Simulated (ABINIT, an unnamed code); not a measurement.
# Tl2Te (Fm-3m): phonons by linear response

Wanted: phonon bands, density of states and zone-centre response of Tl2Te (Fm-3m).

Calculated with ABINIT 10.8.3; DFT LDA, scalar-relativistic, plane waves, HGH norm-conserving pseudopotentials.

Most raw output is cut from this account.

The structure was built from a prototype and need not be the compound's stable phase.

## (1) The structure

It takes space group Fm-3m (No. 225, cubic). Conventional cell: a = 7.538 Å, b = 7.538 Å, c = 7.538 Å, α = 90.00°, β = 90.00°, γ = 90.00°. Nearest to Te lie 8 Tl at 3.26 Å. Nearest to Tl lie 4 Te at 3.26 Å. Farther neighbours and most contacts between anions are not listed.

## (2) Relaxation

The harmonic expansion needs vanishing forces, and a free crystal bears no stress, so cell and atoms are brought to rest. Stress is more sensitive to the basis than forces are: the last 3 Ha under the cutoff are smoothed with ecutsm, and the cutoff is raised above that of the later runs.

The starting cell comes from a relaxation made beforehand in the unnamed code (LDA, PseudoDojo NC).

Input file relax.abi:

```
# relaxation
ionmov 2
optcell 2
dilatmx 1.08
ntime 40
tolmxf 1.0d-05
tolvrs 1.0d-14
prtwf 0
prtden 0
chksymtnons 0

# basis, mesh and filling
ecut 26.0
ecutsm 3.0
ixc 7
ngkpt 8 8 8
nshiftk 1
shiftk 0.0 0.0 0.0
istwfk *1
occopt 1
nband 6
nstep 100
diemac 9.0
prtebands 0
prtgsr 0
useylm 1

# cell and atoms
acell 3*1.0 Angstrom
rprim 
    0.0 3.769146575 3.769146575
    3.769146575 0.0 3.769146575
    3.769146575 3.769146575 0.0
ntypat 2
znucl 52 81
natom 3
typat 1 2 2
xred 
    0.0 0.0 0.0
    0.25 0.25 0.25
    0.75 0.75 0.75
pp_dirpath "./pseudo"
pseudos "Te.hgh, Tl.hgh"
```

Started as:

```sh
$ OMP_NUM_THREADS=1 mpirun -n 4 abinit relax.abi > relax.log
```

Wall time 48 s (4 MPI ranks of Arm Neoverse V2, shared host).

Step by step:

```
step  energy less that of the first step (eV)  largest force (eV/Å)  volume (Å³)
   1                                   0.0000                0.0000       107.09
   2                                  -0.0029                0.0000       106.70
   3                                  -0.0204                0.0000       101.55
   4                                  -0.0205                0.0000       101.95
   5                                  -0.0205                0.0000       101.92
```

```csv
"conventional cell, symmetrised",before,after,change
a (Å),7.538,7.415,-1.6 %
b (Å),7.538,7.415,-1.6 %
c (Å),7.538,7.415,-1.6 %
volume (Å³/atom),35.70,33.97,-4.8 %
```

The relaxed structure:

```cif
data_structure
_symmetry_space_group_name_H-M 'P 1'
_symmetry_Int_Tables_number 1
_cell_length_a 5.2432
_cell_length_b 5.2432
_cell_length_c 5.2432
_cell_angle_alpha 60.000
_cell_angle_beta 60.000
_cell_angle_gamma 60.000
_cell_volume 101.92
loop_
_atom_site_label
_atom_site_type_symbol
_atom_site_fract_x
_atom_site_fract_y
_atom_site_fract_z
_atom_site_occupancy
Te1 Te 0.00000 0.00000 0.00000 1
Tl2 Tl 0.25000 0.25000 0.25000 1
Tl3 Tl 0.75000 0.75000 0.75000 1
```

This step gave:

| Quantity | Value |
| --- | --- |
| volume per atom | 33.97 Å³ |
| pressure | -3.98e-5 GPa |

The volume changes by -4.8 % from the cell with which this run began.

## (3) Self-consistent run for the response

First-order wavefunctions inherit every error of the ground state, hence the very tight tolvrs.

Input file gs.abi:

```
# ground state
tolvrs 1.0d-16
prtden 1
prtwf 1
prtpot 1

# basis, mesh and filling
ecut 20.0
ixc 7
ngkpt 8 8 8
nshiftk 1
shiftk 0.0 0.0 0.0
istwfk *1
occopt 1
nband 6
nstep 100
diemac 9.0
prtebands 0
prtgsr 0
useylm 1

# cell and atoms
acell 3*1.0 Angstrom
rprim 
    0.0 3.707487219 3.707487219
    3.707487219 0.0 3.707487219
    3.707487219 3.707487219 0.0
ntypat 2
znucl 52 81
natom 3
typat 1 2 2
xred 
    0.0 0.0 0.0
    0.25 0.25 0.25
    0.75 0.75 0.75
pp_dirpath "./pseudo"
pseudos "Te.hgh, Tl.hgh"
```

Started as:

```sh
$ OMP_NUM_THREADS=1 mpirun -n 4 abinit gs.abi > gs.log
```

Elapsed: 10 s, on 4 MPI ranks; 40 s of CPU time.

Read from the output:

| Quantity | Value |
| --- | --- |
| pressure | -0.05582 GPa |

The cell stands at -0.056 GPa, close enough for phonons.

## (4) Empty bands

Empty bands on the ground state's density check that the gap assumed so far is there in this cell.

Input file gap.abi:

```
# empty bands on the ground state's density
iscf -2
getden_filepath "gso_DEN"
tolwfr 1.0d-12
nbdbuf 2
prtwf 0

# basis, mesh and filling
ecut 20.0
ixc 7
ngkpt 8 8 8
nshiftk 1
shiftk 0.0 0.0 0.0
istwfk *1
occopt 1
nband 10
nstep 100
diemac 9.0
prtebands 0
prtgsr 0
useylm 1

# cell and atoms
acell 3*1.0 Angstrom
rprim 
    0.0 3.707487219 3.707487219
    3.707487219 0.0 3.707487219
    3.707487219 3.707487219 0.0
ntypat 2
znucl 52 81
natom 3
typat 1 2 2
xred 
    0.0 0.0 0.0
    0.25 0.25 0.25
    0.75 0.75 0.75
pp_dirpath "./pseudo"
pseudos "Te.hgh, Tl.hgh"
```

Started as:

```sh
$ OMP_NUM_THREADS=1 mpirun -n 4 abinit gap.abi > gap.log
```

Wall time 3.5 s (4 MPI ranks).

Read from the output:

```yaml
gap_on_the_k_mesh: 0.1888 eV
```

In this cell the gap on the mesh is 0.19 eV, indirect (smallest direct 0.41 eV), so fixed occupations hold.

## (5) Zone-centre response

The derivative of the wavefunctions by k comes first, since the response to a field is built on it; then the field and the displacements that symmetry doesn't supply are solved at q = 0.

It reads the wavefunctions written in step 3.

Input file dfpt_gamma.abi:

```
ndtset 2

# common to the responses
getwfk_filepath "gso_WFK"
kptopt 2
nqpt 1
qpt 0.0 0.0 0.0
asr 0
chneut 0

# d/dk
rfelfd1 2
rfdir1 1 1 1
iscf1 -3
tolwfr1 1.0d-20

# displacements, field
rfphon2 1
rfatpol2 1 3
rfdir2 1 1 1
rfelfd2 3
getddk2 1
tolvrs2 1.0d-10
prtwf2 0
prtpot2 1

# basis, mesh and filling
ecut 20.0
ixc 7
ngkpt 8 8 8
nshiftk 1
shiftk 0.0 0.0 0.0
istwfk *1
occopt 1
nband 6
nstep 100
diemac 9.0
prtebands 0
prtgsr 0
useylm 1

# cell and atoms
acell 3*1.0 Angstrom
rprim 
    0.0 3.707487219 3.707487219
    3.707487219 0.0 3.707487219
    3.707487219 3.707487219 0.0
ntypat 2
znucl 52 81
natom 3
typat 1 2 2
xred 
    0.0 0.0 0.0
    0.25 0.25 0.25
    0.75 0.75 0.75
pp_dirpath "./pseudo"
pseudos "Te.hgh, Tl.hgh"
```

Started as:

```sh
$ OMP_NUM_THREADS=1 mpirun -n 4 abinit dfpt_gamma.abi > dfpt_gamma.log
```

Wall time 4.6 min (4 MPI ranks); 18 min of CPU time.

This step gave:

* miss of the charge sum rule: 0.2782 e
* largest acoustic frequency at the zone centre before the sum rule: 0.27 cm⁻¹
* highest optical zone-centre mode (no LO-TO term): 85.55 cm⁻¹
* lowest optical zone-centre mode: 60.21 cm⁻¹
* mean high-frequency dielectric constant: 27.93
* largest Born charge in size (third of the trace): 2.848 e

Born charge (rows field, columns displacement), before the sum rule (e), principal values of the symmetric part by kind of site:

| atom | atoms with these values | low | middle | high | mean |
| --- | --- | --- | --- | --- | --- |
| Te1 | 1 | -2.85 | -2.85 | -2.85 | -2.85 |
| Tl2 | 2 | 1.56 | 1.56 | 1.56 | 1.56 |

In full for Te1:

```
-2.85  0.00  0.00
 0.00 -2.85  0.00
 0.00  0.00 -2.85
```

High-frequency dielectric tensor:

```
27.93  0.00  0.00
 0.00 27.93  0.00
 0.00  0.00 27.93
```

The acoustic modes at Γ come out as far as 0.3 cm⁻¹ from zero, where they should vanish, a small numerical error; the Born charges miss their sum rule by 0.28 e, too much: mesh or cutoff is short for the field response.

## (6) Phonons on a q mesh

Linear response treats each wavevector of the 2×2×2 mesh in the unit cell; the first-order potentials are kept for the electron-phonon matrix elements.

Input file dfpt_q.abi:

```
ndtset 2

# wavevectors
qpt1 0.5 0.0 0.0
qpt2 0.5 0.5 0.0

# displacements
getwfk_filepath "gso_WFK"
getwfq_filepath "gso_WFK"
kptopt 3
nqpt 1
rfphon 1
rfatpol 1 3
rfdir 1 1 1
tolvrs 1.0d-10
prtwf 0
prtpot 1

# basis, mesh and filling
ecut 20.0
ixc 7
ngkpt 8 8 8
nshiftk 1
shiftk 0.0 0.0 0.0
istwfk *1
occopt 1
nband 6
nstep 100
diemac 9.0
prtebands 0
prtgsr 0
useylm 1

# cell and atoms
acell 3*1.0 Angstrom
rprim 
    0.0 3.707487219 3.707487219
    3.707487219 0.0 3.707487219
    3.707487219 3.707487219 0.0
ntypat 2
znucl 52 81
natom 3
typat 1 2 2
xred 
    0.0 0.0 0.0
    0.25 0.25 0.25
    0.75 0.75 0.75
pp_dirpath "./pseudo"
pseudos "Te.hgh, Tl.hgh"
```

Started as:

```sh
$ OMP_NUM_THREADS=1 mpirun -n 4 abinit dfpt_q.abi > dfpt_q.log
```

Wall time 6.6 min (4 MPI ranks).

This step gave:

```yaml
lowest_mode_on_the_q_mesh_acoustic_ones_at_the_zone_centre_apart: -27.78 cm⁻¹
```

Frequencies (cm⁻¹) before the sum rule at the irreducible wavevectors but Γ, which is solved apart; negative means imaginary. Frequencies by wavevector:

| q (fractions) | star | mode 1 | mode 2 | mode 3 | mode 4 | mode 5 | mode 6 | mode 7 | mode 8 | mode 9 |
| --- | --- | --- | --- | --- | --- | --- | --- | --- | --- | --- |
| 0.5 0 0 | 4 | 13.12 | 13.12 | 41.47 | 51.2 | 51.2 | 60.22 | 67.19 | 86.23 | 86.23 |
| 0.5 0.5 0 | 3 | -27.78 | -27.78 | 43.24 | 43.6 | 43.6 | 65.48 | 76.78 | 76.78 | 78.16 |

## (7) Interpolated phonon bands

anaddb transforms the dynamical matrices to force constants, with the dipole-dipole part treated apart, and back along the path; points of the mesh come back as solved, but for the sum rule and, in polar crystals, the LO-TO term at Γ; the rest is interpolation.

Input file anaddb.abi:

```
ddb_filepath "all_DDB"
output_file "anaddb.abo"
outdata_prefix "anaddb"
ifcflag 1
ngqpt 2 2 2
nqshft 1
q1shft 0.0 0.0 0.0
asr 1
chneut 1
dipdip 1
dipquad 0
quadquad 0
enunit 0
eivec 0
nph1l 62
qph1l 
    5.0d-06 0.0 5.0d-06 1.0
    0.05 0.0 0.05 1.0
    0.1 0.0 0.1 1.0
    0.15 0.0 0.15 1.0
    0.2 0.0 0.2 1.0
    0.25 0.0 0.25 1.0
    0.3 0.0 0.3 1.0
    0.35 0.0 0.35 1.0
    0.4 0.0 0.4 1.0
    0.45 0.0 0.45 1.0
    0.5 0.0 0.5 1.0
    0.5125 0.025 0.5125 1.0
    0.525 0.05 0.525 1.0
    0.5375 0.075 0.5375 1.0
    0.55 0.1 0.55 1.0
    0.5625 0.125 0.5625 1.0
    0.575 0.15 0.575 1.0
    0.5875 0.175 0.5875 1.0
    0.6 0.2 0.6 1.0
    0.6125 0.225 0.6125 1.0
    0.625 0.25 0.625 1.0
    0.375 0.375 0.75 1.0
    0.3375 0.3375 0.675 1.0
    0.3 0.3 0.6 1.0
    0.2625 0.2625 0.525 1.0
    0.225 0.225 0.45 1.0
    0.1875 0.1875 0.375 1.0
    0.15 0.15 0.3 1.0
    0.1125 0.1125 0.225 1.0
    0.075 0.075 0.15 1.0
    0.0375 0.0375 0.075 1.0
    5.0d-06 5.0d-06 5.0d-06 1.0
    0.05 0.05 0.05 1.0
    0.1 0.1 0.1 1.0
    0.15 0.15 0.15 1.0
    0.2 0.2 0.2 1.0
    0.25 0.25 0.25 1.0
    0.3 0.3 0.3 1.0
    0.35 0.35 0.35 1.0
    0.4 0.4 0.4 1.0
    0.45 0.45 0.45 1.0
    0.5 0.5 0.5 1.0
    0.5 0.475 0.525 1.0
    0.5 0.45 0.55 1.0
    0.5 0.425 0.575 1.0
    0.5 0.4 0.6 1.0
    0.5 0.375 0.625 1.0
    0.5 0.35 0.65 1.0
    0.5 0.325 0.675 1.0
    0.5 0.3 0.7 1.0
    0.5 0.275 0.725 1.0
    0.5 0.25 0.75 1.0
    0.5 0.225 0.725 1.0
    0.5 0.2 0.7 1.0
    0.5 0.175 0.675 1.0
    0.5 0.15 0.65 1.0
    0.5 0.125 0.625 1.0
    0.5 0.1 0.6 1.0
    0.5 0.075 0.575 1.0
    0.5 0.05 0.55 1.0
    0.5 0.025 0.525 1.0
    0.5 0.0 0.5 1.0
```

Input file mrgddb.in:

```
all_DDB
merged
3
dfpt_gammao_DS2_DDB
dfpt_qo_DS1_DDB
dfpt_qo_DS2_DDB
```

Started as:

```sh
$ mrgddb < mrgddb.in > mrgddb.log
$ OMP_NUM_THREADS=1 anaddb anaddb.abi > anaddb.log
```

It took 1.2 s on 1 thread.

Numbers from this step:

```yaml
lowest_frequency_on_the_path: -27.79 cm⁻¹
```

Anaddb, dipole-dipole term. Phonon branches along the path, in cm⁻¹:

| point | branch 1 | branch 2 | branch 3 | branch 4 | branch 5 | branch 6 | branch 7 | branch 8 | branch 9 |
| --- | --- | --- | --- | --- | --- | --- | --- | --- | --- |
| Γ | 0 | 0 | 0 | 60 | 60 | 60 | 86 | 86 | 94 |
| halfway | -11 | -11 | 41 | 51 | 51 | 53 | 82 | 82 | 90 |
| X | -28 | -28 | 43 | 44 | 44 | 66 | 77 | 77 | 78 |
| halfway | -25 | -23 | 42 | 44 | 44 | 65 | 76 | 78 | 78 |
| U | -17 | 10 | 39 | 43 | 46 | 63 | 75 | 77 | 80 |
| jump to K | -17 | 10 | 39 | 43 | 46 | 63 | 75 | 77 | 80 |
| halfway | 11 | 14 | 37 | 49 | 54 | 54 | 82 | 84 | 86 |
| Γ | 0 | 0 | 0 | 60 | 60 | 60 | 86 | 86 | 94 |
| halfway | 10 | 10 | 32 | 54 | 56 | 56 | 85 | 86 | 86 |
| L | 13 | 13 | 42 | 51 | 51 | 60 | 67 | 86 | 86 |
| halfway | -5 | 24 | 37 | 45 | 48 | 61 | 71 | 82 | 83 |
| W | -23 | 32 | 32 | 42 | 45 | 64 | 76 | 76 | 78 |
| halfway | -26 | -13 | 42 | 42 | 45 | 65 | 76 | 77 | 78 |
| X | -28 | -28 | 43 | 44 | 44 | 66 | 77 | 77 | 78 |

The path dips to 28i cm⁻¹.

## (8) Density of states

Sums over the zone need many more wavevectors than were solved, so the interpolation is sampled on a dense mesh.

Input file anaddb.abi:

```
ddb_filepath "all_DDB"
output_file "anaddb.abo"
outdata_prefix "anaddb"
ifcflag 1
ngqpt 2 2 2
nqshft 1
q1shft 0.0 0.0 0.0
asr 1
chneut 1
dipdip 1
dipquad 0
quadquad 0
prtdos 2
ng2qpt 11 11 11
dosdeltae 4.5563e-06
ntemper 11
temperinc 100.0
tempermin 0.0
```

Started as:

```sh
$ OMP_NUM_THREADS=1 anaddb anaddb.abi > anaddb.log
```

It took 4.4 s on 1 thread.

This step gave:

```yaml
share_of_modes_beyond_3i_cm_minus1_on_the_dense_interpolated_mesh: 0.0728
```

The phonon density of states has structure finer than the step of the table below, so its rows give means over 5 cm⁻¹, whole bins alone (the curve runs from -57.8 to 116 cm⁻¹). Peaks (cm⁻¹: height): 11.2: 0.0753, 46.2: 0.214, 54.2: 0.172, 85.2: 0.268.

Tetrahedra. Table of phonon density of states by wavenumber; means over each step:

| wavenumber (cm⁻¹) | phonon density of states (1/cm⁻¹/cell) |
| --- | --- |
| -35 | 0 |
| -30 | 3.0e-5 |
| -25 | 0.0137 |
| -20 | 0.0334 |
| -15 | 0.0317 |
| -10 | 0.0289 |
| -5 | 0.0278 |
| 0 | 0.0358 |
| 5 | 0.0484 |
| 10 | 0.0681 |
| 15 | 0.0483 |
| 20 | 0.0400 |
| 25 | 0.0284 |
| 30 | 0.0102 |
| 35 | 0.0457 |
| 40 | 0.131 |
| 45 | 0.190 |
| 50 | 0.165 |
| 55 | 0.135 |
| 60 | 0.0958 |
| 65 | 0.0215 |
| 70 | 0.0218 |
| 75 | 0.129 |
| 80 | 0.220 |
| 85 | 0.199 |
| 90 | 0.0275 |
| 95 | 0.00142 |
| 100 | 0 |

## (9) Modes with the sum rule

anaddb reads the merged derivatives, imposes the acoustic sum rule and charge neutrality, and adds the LO-TO term along chosen directions.

Input file anaddb.abi:

```
ddb_filepath "gamma_DDB"
output_file "anaddb.abo"
outdata_prefix "anaddb"
asr 1
chneut 1
enunit 2
eivec 1
nph1l 1
qph1l 0.0 0.0 0.0 1.0
dieflag 1
nph2l 3
qph2l 
    1.0 0.0 0.0 0.0
    0.0 0.0 1.0 0.0
    1.0 1.0 1.0 0.0
```

Input file mrgddb.in:

```
gamma_DDB
merged
2
dfpt_gammao_DS2_DDB
gso_DDB
```

Started as:

```sh
$ mrgddb < mrgddb.in > mrgddb.log
$ OMP_NUM_THREADS=1 anaddb anaddb.abi > anaddb.log
```

Wall time 0.48 s (1 thread).

This step gave:

| Quantity | Value |
| --- | --- |
| mean static dielectric constant | 33.79 |
| highest mode moved by the LO-TO term | 94.11 cm⁻¹ |

No LO-TO term; unit eigenvectors of the mass-weighted matrix, from anaddb's displacements. Modes at Γ, with each element's share of the kinetic energy:

| mode | frequency (cm⁻¹) | symmetry | Te % | Tl % |
| --- | --- | --- | --- | --- |
| 1 | 0.0 | acoustic | 24 | 76 |
| 2 | 0.0 | acoustic | 24 | 76 |
| 3 | 0.0 | acoustic | 24 | 76 |
| 4 | 60.2 | T2g | 0 | 100 |
| 5 | 60.2 | T2g | 0 | 100 |
| 6 | 60.2 | T2g | 0 | 100 |
| 7 | 85.5 | T1u | 76 | 24 |
| 8 | 85.5 | T1u | 76 | 24 |
| 9 | 85.5 | T1u | 76 | 24 |

Displacements in mode 5 (60.2 cm⁻¹), the largest set to 1:
```
Te1  0.00  0.00  0.00
Tl2  0.00 -1.00  0.00
Tl3  0.00  1.00  0.00
```

Displacements in mode 8 (85.5 cm⁻¹), the largest set to 1:
```
Te1  0.00 -1.00  0.00
Tl2  0.00  0.31  0.00
Tl3  0.00  0.31  0.00
```

Trace of the oscillator strength, degenerate modes summed. Lines of the infrared spectrum (strongest = 100):

```
position (cm⁻¹)  lines merged  IR intensity, relative
             60             3                     0.0
             86             3                     100
```

Static dielectric tensor (ions relaxed, fixed cell):

```
33.79  0.00  0.00
 0.00 33.79  0.00
 0.00  0.00 33.79
```

Before neutrality was imposed the Born charges missed it by 0.28 e, so ε₀, the LO modes and the intensities above are not converged in mesh or cutoff.

## (10) Summary of results

```yaml
space_group_after_relaxation: Fm-3m
volume_per_atom: 34.0 Å³
highest_optical_zone_centre_mode_no_lo_to_term: 85.5 cm⁻¹
lowest_optical_zone_centre_mode: 60.2 cm⁻¹
highest_mode_moved_by_the_lo_to_term_probably_not_converged_in_the_k_mesh: 94.1 cm⁻¹
mean_high_frequency_dielectric_constant_probably_not_converged_in_the_k_mesh: 27.9
largest_born_charge_in_size_third_of_the_trace_probably_not_converged_in_the_k_mesh: 2.85 e
mean_static_dielectric_constant_probably_not_converged_in_the_k_mesh: 33.8
q_mesh: 2×2×2
lowest_mode_on_the_q_mesh_acoustic_ones_at_the_zone_centre_apart: -27.8 cm⁻¹
imaginary_modes_on_the_q_mesh: yes
```

**Reading.** Tl2Te (Fm-3m) is unstable: a mode solved on the 2×2×2 mesh is imaginary, 28i cm⁻¹; its spectrum reaches 94 cm⁻¹. At the LDA level the optical modes of Tl2Te (Fm-3m) at the zone centre (no LO-TO term) run from 60 to 86 cm⁻¹. Along the directions run, the highest mode that the macroscopic field moves lies at 94 cm⁻¹. Lattice motion raises the mean dielectric constant from 27.93 to 33.79. The Born charges miss their sum rule by 0.28 e, a sign that the k mesh or the cutoff is short for the field response. ε∞, the Born charges and what follows from them are probably not converged in the k mesh. The most unstable solved mode lies at q = (0.5, 0.5, 0), on the zone boundary, so the distortion that it points to doubles the cell. These are harmonic frequencies at zero temperature: anharmonic shifts and linewidths and thermal expansion are left out. Spin-orbit coupling is left out, which can matter for the heavy elements here. The HGH files keep few electrons and have no core correction, which is cheap but rough for Tl. The structure is a hypothetical one, built on a prototype.

[Host names and launcher messages were left out of these logs when they were recorded.]

[Logs are printed without paths, hosts, clocks, repeated set-up lines and the standing remarks that a program may print on its own settings, such as how far it seeks lower states.]

[Hosts, paths, dates, database ids (printed as entryN), source tags and the programs' standing remarks are cut or masked in the printed files.]
